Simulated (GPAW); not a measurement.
# K3LiCl4 (ordered alloy, started on the rocksalt lattice) (Pm-3m): changed settings of a GW run in GPAW

Aim: change inputs of a GW run on K3LiCl4 (ordered alloy, started on the rocksalt lattice) (Pm-3m) and see what moves.

Method: PBE and many-body steps on it, plane waves, in GPAW 26.7.0.

The structure was built from a prototype and need not be the compound's stable phase.

## 1. The starting structure

Symmetry: Pm-3m, No. 221, cubic system. The conventional cell has a = 6.182 Å, b = 6.182 Å, c = 6.182 Å, α = 90.00°, β = 90.00°, γ = 90.00°. Nearest to Li lie 6 Cl at 3.09 Å. Nearest to Cl lie 6 K at 3.09 Å. Nearest to K lie 6 Cl at 3.09 Å. Cl has 4 K at 3.09 Å and 2 Li at 3.09 Å nearest. Farther neighbours and most contacts between anions are not listed.

Coordinates:

```cif
data_structure
_symmetry_space_group_name_H-M 'P 1'
_symmetry_Int_Tables_number 1
_cell_length_a 6.1821
_cell_length_b 6.1821
_cell_length_c 6.1821
_cell_angle_alpha 90.000
_cell_angle_beta 90.000
_cell_angle_gamma 90.000
_cell_volume 236.27
loop_
_atom_site_label
_atom_site_type_symbol
_atom_site_fract_x
_atom_site_fract_y
_atom_site_fract_z
_atom_site_occupancy
Li1 Li 0.00000 0.00000 0.00000 1
Cl2 Cl 0.50000 0.50000 0.50000 1
K3 K 0.50000 0.50000 0.00000 1
Cl4 Cl 0.00000 0.00000 0.50000 1
K5 K 0.50000 0.00000 0.50000 1
Cl6 Cl 0.00000 0.50000 0.00000 1
K7 K 0.00000 0.50000 0.50000 1
Cl8 Cl 0.50000 0.00000 0.00000 1
```

The structure was relaxed with PBE. The structure type comes from a generator and need not be one that this composition takes. The runs that relaxed it are not among those shown.

## 2. Base

This step: GPAW 26.7.0; G0W0 on PBE, plane waves, PAW.

G0W0 replaces the xc potential by the self-energy, built once from these orbitals. Only a window of levels is corrected, while the sums run over the empty bands that the input names.

Input file run.py:

```python
import json
import numpy as np
from gpaw.mpi import world
from gpaw.response.g0w0 import G0W0

gw = G0W0('full.gpw',
    filename='gw',
    kpts=[0],
    bands=(26, 30),
    ecut=30,
    nbands=88,
    integrate_gamma='WS',
    ppa=True)
gw.calculate()
res = {mode: {k: v for k, v in r.items() if k != 'sigma_eskwn'}
       for mode, r in gw.all_results.items()}

if world.rank == 0:
    with open('result.json', 'w') as f:
        json.dump(res, f, default=lambda x: x.tolist())
```

Launch:

```console
$ mpirun -n 4 gpaw python run.py
```

Numbers of over 12 decimals in the logs are rounded to 6 here.

The program printed:

```text
Using integrator: PointIntegrator
FrequencyGridDescriptor(from 0.000+0.000j to 0.000+27.211j eV, 2 points)
Nonperiodic BCs:  [False False False]
Using integrator: PointIntegrator
FrequencyGridDescriptor(from 0.000+0.000j to 0.000+27.211j eV, 2 points)
Nonperiodic BCs:  [False False False]
  ___  _ _ _
 |   || | | |
 | | || | | |
 |__ ||_____|
 |___|

BZ k-points: Symmetries present (total): 48

  [... matrices ...]
8 k-points: 2 x 2 x 2 Monkhorst-Pack grid + [1/4,1/4,1/4]
4 k-points in the irreducible part of the Brillouin zone
       k-points in crystal coordinates                weights
   0:     0.00000000    0.00000000    0.00000000          1/8
   1:     0.50000000    0.00000000    0.00000000          3/8
   2:     0.50000000    0.50000000    0.00000000          3/8
   3:     0.50000000    0.50000000    0.50000000          1/8

Distributing spins, k-points and bands (1 x 1 x 4) over 4 processes
Number of blocks: 1

Quasi particle states:
k-points (IBZ indices): [0]
Band range: (26, 30)
  [... matrices ...]
Computational parameters:
Plane wave cut-off: 30 eV
Number of bands: 88
Coulomb cutoff: None
Broadening: 0.1 eV

fxc modes: GW
Kernel: RPA
Using Godby-Needs plasmon-pole approximation:
  Fitting energy: i*E0, E0 = 1.000 Hartree
Summing all q:

Calculating screened Coulomb potential
No Coulomb truncation
FrequencyGridDescriptor(from 0.000+0.000j to 0.000+27.211j eV, 2 points)
Removing empty qpoint cache files...

Calculating chi0 body with:
    Ground state adapter containing:
    Number of spins: 1
    Number of kpoints: 8
    Number of irreducible kpoints: 4
    Number of completely occupied states: 28
    Number of partially occupied states: 28
    Occupied states memory: 18.318176 M / cpu

    Linear response parametrization:
    q_c: [0.0, 0.0, 0.0]
    Number of frequency points: 2
    Planewave cutoff: 30.0
    Number of bands: 88
    Number of planewaves: 81
    Broadening (eta): 1e-06
    comm.size: 4
    kncomm.size: 4
    blockcomm.size: 1

    Memory estimate of potentially large arrays:
        chi0_wGG: 0.200226 M / cpu
Integrating chi0 body.

Symmetries of q_c:
    Direct symmetries (Uq -> q): 48
    Indirect symmetries (TUq -> q): 0
In total 48 allowed symmetries.

  [... matrices ...]
4 groups of equivalent kpoints. 50.0% reduction.

Integral kind: response function
Integrating chi0 head and wings.

Symmetries of q_c:
    Direct symmetries (Uq -> q): 48
    Indirect symmetries (TUq -> q): 0
In total 48 allowed symmetries.

  [... matrices ...]
4 groups of equivalent kpoints. 50.0% reduction.

Integral kind: response function wings

Calculating chi0 body with:
    Ground state adapter containing:
    Number of spins: 1
    Number of kpoints: 8
    Number of irreducible kpoints: 4
    Number of completely occupied states: 28
    Number of partially occupied states: 28
    Occupied states memory: 18.318176 M / cpu

    Linear response parametrization:
[... the further q-points ...]

Results:
f:      Occupation numbers
eps:     KS-eigenvalues [eV]
vxc:     KS vxc [eV]
exx:     Exact exchange [eV]
sigma:   Self-energies [eV]
dsigma:  Self-energy derivatives
Z:       Renormalization factors
qp:      QP-energies [eV]

k-point 0 (0): (0.000, 0.000, 0.000)                GW
band       f     eps     vxc     exx   sigma  dsigma       Z      qp
                                                                   GW
  26   1.000  -0.561 -16.444 -20.875   2.751  -0.203   0.831  -1.956
  27   1.000  -0.561 -16.444 -20.875   2.752  -0.203   0.831  -1.956
  28   0.000   4.135  -7.435  -3.850  -2.367  -0.133   0.883   5.210
  29   0.000   6.243  -7.602  -3.453  -2.222  -0.129   0.886   7.951
```

It took 17 s on 4 MPI ranks of Arm Neoverse V1, shared host; peak memory 1.7 GiB; 66 s of CPU time.

This step gave:

```yaml
g0w0_gap_on_the_points_computed: 7.167 eV
least_direct_g0w0_gap_on_the_computed_points: 7.167 eV
z_at_the_valence_top: 0.8310
z_at_the_conduction_bottom: 0.8828
starting_gap_on_the_mesh: 4.696 eV
k_of_the_valence_top: 0, 0, 0
k_of_the_conduction_bottom: 0, 0, 0
```

The gap on the mesh goes from 4.70 eV to 7.17 eV, a correction of +2.47 eV.

## 3. Fit frequency of the plasmon pole

Changes to run.py since step 2:

```diff
@@ -9,6 +9,7 @@
     bands=(26, 30),
-    ecut=30,
-    nbands=88,
+    ecut=40,
+    nbands=135,
     integrate_gamma='WS',
-    ppa=True)
+    ppa=True,
+    E0=5.0)
 gw.calculate()
```

Launch:

```console
$ mpirun -n 4 gpaw python run.py
```

The program printed:

```text
Using integrator: PointIntegrator
FrequencyGridDescriptor(from 0.000+0.000j to 0.000+5.000j eV, 2 points)
Nonperiodic BCs:  [False False False]
Using integrator: PointIntegrator
FrequencyGridDescriptor(from 0.000+0.000j to 0.000+5.000j eV, 2 points)
Nonperiodic BCs:  [False False False]
  ___  _ _ _
 |   || | | |
 | | || | | |
 |__ ||_____|
 |___|

BZ k-points: Symmetries present (total): 48

  [... matrices ...]
8 k-points: 2 x 2 x 2 Monkhorst-Pack grid + [1/4,1/4,1/4]
4 k-points in the irreducible part of the Brillouin zone
       k-points in crystal coordinates                weights
   0:     0.00000000    0.00000000    0.00000000          1/8
   1:     0.50000000    0.00000000    0.00000000          3/8
   2:     0.50000000    0.50000000    0.00000000          3/8
   3:     0.50000000    0.50000000    0.50000000          1/8

Distributing spins, k-points and bands (1 x 1 x 4) over 4 processes
Number of blocks: 1

Quasi particle states:
k-points (IBZ indices): [0]
Band range: (26, 30)
  [... matrices ...]
Computational parameters:
Plane wave cut-off: 40 eV
Number of bands: 135
Coulomb cutoff: None
Broadening: 0.1 eV

fxc modes: GW
Kernel: RPA
Using Godby-Needs plasmon-pole approximation:
  Fitting energy: i*E0, E0 = 0.184 Hartree
Summing all q:

Calculating screened Coulomb potential
No Coulomb truncation
FrequencyGridDescriptor(from 0.000+0.000j to 0.000+5.000j eV, 2 points)
Removing empty qpoint cache files...

Calculating chi0 body with:
    Ground state adapter containing:
    Number of spins: 1
    Number of kpoints: 8
    Number of irreducible kpoints: 4
    Number of completely occupied states: 28
    Number of partially occupied states: 28
    Occupied states memory: 18.318176 M / cpu

    Linear response parametrization:
    q_c: [0.0, 0.0, 0.0]
    Number of frequency points: 2
    Planewave cutoff: 40.0
    Number of bands: 135
    Number of planewaves: 147
    Broadening (eta): 1e-06
    comm.size: 4
    kncomm.size: 4
    blockcomm.size: 1

    Memory estimate of potentially large arrays:
        chi0_wGG: 0.659454 M / cpu
Integrating chi0 body.

Symmetries of q_c:
    Direct symmetries (Uq -> q): 48
    Indirect symmetries (TUq -> q): 0
In total 48 allowed symmetries.

  [... matrices ...]
4 groups of equivalent kpoints. 50.0% reduction.

Integral kind: response function
Integrating chi0 head and wings.

Symmetries of q_c:
    Direct symmetries (Uq -> q): 48
    Indirect symmetries (TUq -> q): 0
In total 48 allowed symmetries.

  [... matrices ...]
4 groups of equivalent kpoints. 50.0% reduction.

Integral kind: response function wings

Calculating chi0 body with:
    Ground state adapter containing:
    Number of spins: 1
    Number of kpoints: 8
    Number of irreducible kpoints: 4
    Number of completely occupied states: 28
    Number of partially occupied states: 28
    Occupied states memory: 18.318176 M / cpu

    Linear response parametrization:
[... the further q-points ...]

Results:
f:      Occupation numbers
eps:     KS-eigenvalues [eV]
vxc:     KS vxc [eV]
exx:     Exact exchange [eV]
sigma:   Self-energies [eV]
dsigma:  Self-energy derivatives
Z:       Renormalization factors
qp:      QP-energies [eV]

k-point 0 (0): (0.000, 0.000, 0.000)                GW
band       f     eps     vxc     exx   sigma  dsigma       Z      qp
                                                                   GW
  26   1.000  -0.561 -16.444 -20.875   2.608  -0.246   0.802  -2.024
  27   1.000  -0.561 -16.444 -20.875   2.607  -0.246   0.802  -2.024
  28   0.000   4.135  -7.435  -3.850  -2.480  -0.165   0.859   5.083
  29   0.000   6.243  -7.602  -3.453  -2.434  -0.167   0.857   7.713
```

Wall time 25 s (4 MPI ranks); peak memory 2 GiB.

This step gave:

```
G0W0 gap on the points computed              : 7.107 eV
least direct G0W0 gap on the computed points : 7.107 eV
Z at the valence top                         : 0.8024
Z at the conduction bottom                   : 0.8586
starting gap on the mesh                     : 4.696 eV
k of the valence top                         : 0, 0, 0
k of the conduction bottom                   : 0, 0, 0
```

Against G0W0 in GPAW (2×2×2 mesh, 88 bands, screening to 30 eV, Godby-Needs plasmon pole), the gap moves by −0.060 eV.

## 4. Correction for sheets without truncation

Changes to run.py since step 3:

```diff
@@ -11,5 +11,5 @@
     nbands=135,
-    integrate_gamma='WS',
+    integrate_gamma='sphere',
     ppa=True,
-    E0=5.0)
+    q0_correction=True)
 gw.calculate()
```

Launch:

```console
$ mpirun -n 4 gpaw python run.py
```

The program printed:

```text
Using integrator: PointIntegrator
FrequencyGridDescriptor(from 0.000+0.000j to 0.000+27.211j eV, 2 points)
Nonperiodic BCs:  [False False False]
Using integrator: PointIntegrator
FrequencyGridDescriptor(from 0.000+0.000j to 0.000+27.211j eV, 2 points)
Nonperiodic BCs:  [False False False]

--- the script ended with ---
AssertionError
```

Elapsed: 13 s, on 4 MPI ranks; peak memory 0.66 GiB.

The run stopped with an error after 13 s.

The fault put into this input: correction for sheets without truncation.

## 5. The runs together

Times are wall times on 4 MPI ranks of Arm Neoverse V1, shared host, good to a factor of about two.

```
                              run   mesh  bands  screening cutoff (eV)  DFT gap (eV)  gap on the mesh (eV)  direct (eV)  time
                             base  2×2×2     88                     30         4.696                 7.167        7.167  17 s
fit frequency of the plasmon pole  2×2×2    135                     40         4.696                 7.107        7.107  25 s
```

## 6. Results

| Property | Result |
| --- | --- |
| base | 7.167 eV |
| fit frequency of the plasmon pole | 7.107 eV |
| known limits | not at the basis limit; coarse k mesh |

Fit frequency of the plasmon pole: −0.060 eV against base (keys changed: ecut_chi, nbands and E0; the shift is their joint effect). Bands and cutoff are finite, so the gap is not at the basis limit. The miss can reach some tenths of an eV and take either sign; the mesh is an error of its own. These stock PAW sets were not made for GW. In the G0W0 runs levels were corrected at 1 k point alone, so a gap called «on the mesh» is the least over those, and an edge elsewhere would be missed. The 2×2×2 mesh is coarse for this cell, which bears on the long-range parts of exchange and screening.

[Paths, hosts, dates, memory and timing lines, banners, echoed tables and standing remarks are left out of the program output.]

[Logs are printed without paths, hosts, clocks, repeated set-up lines and the standing remarks that a program may print on its own settings, such as how far it seeks lower states.]

[Runs of the session that timed out or met a known fault of the program may be left out.]

[Hosts, paths, dates, database ids (printed as entryN), source tags and the programs' standing remarks are cut or masked in the printed files.]
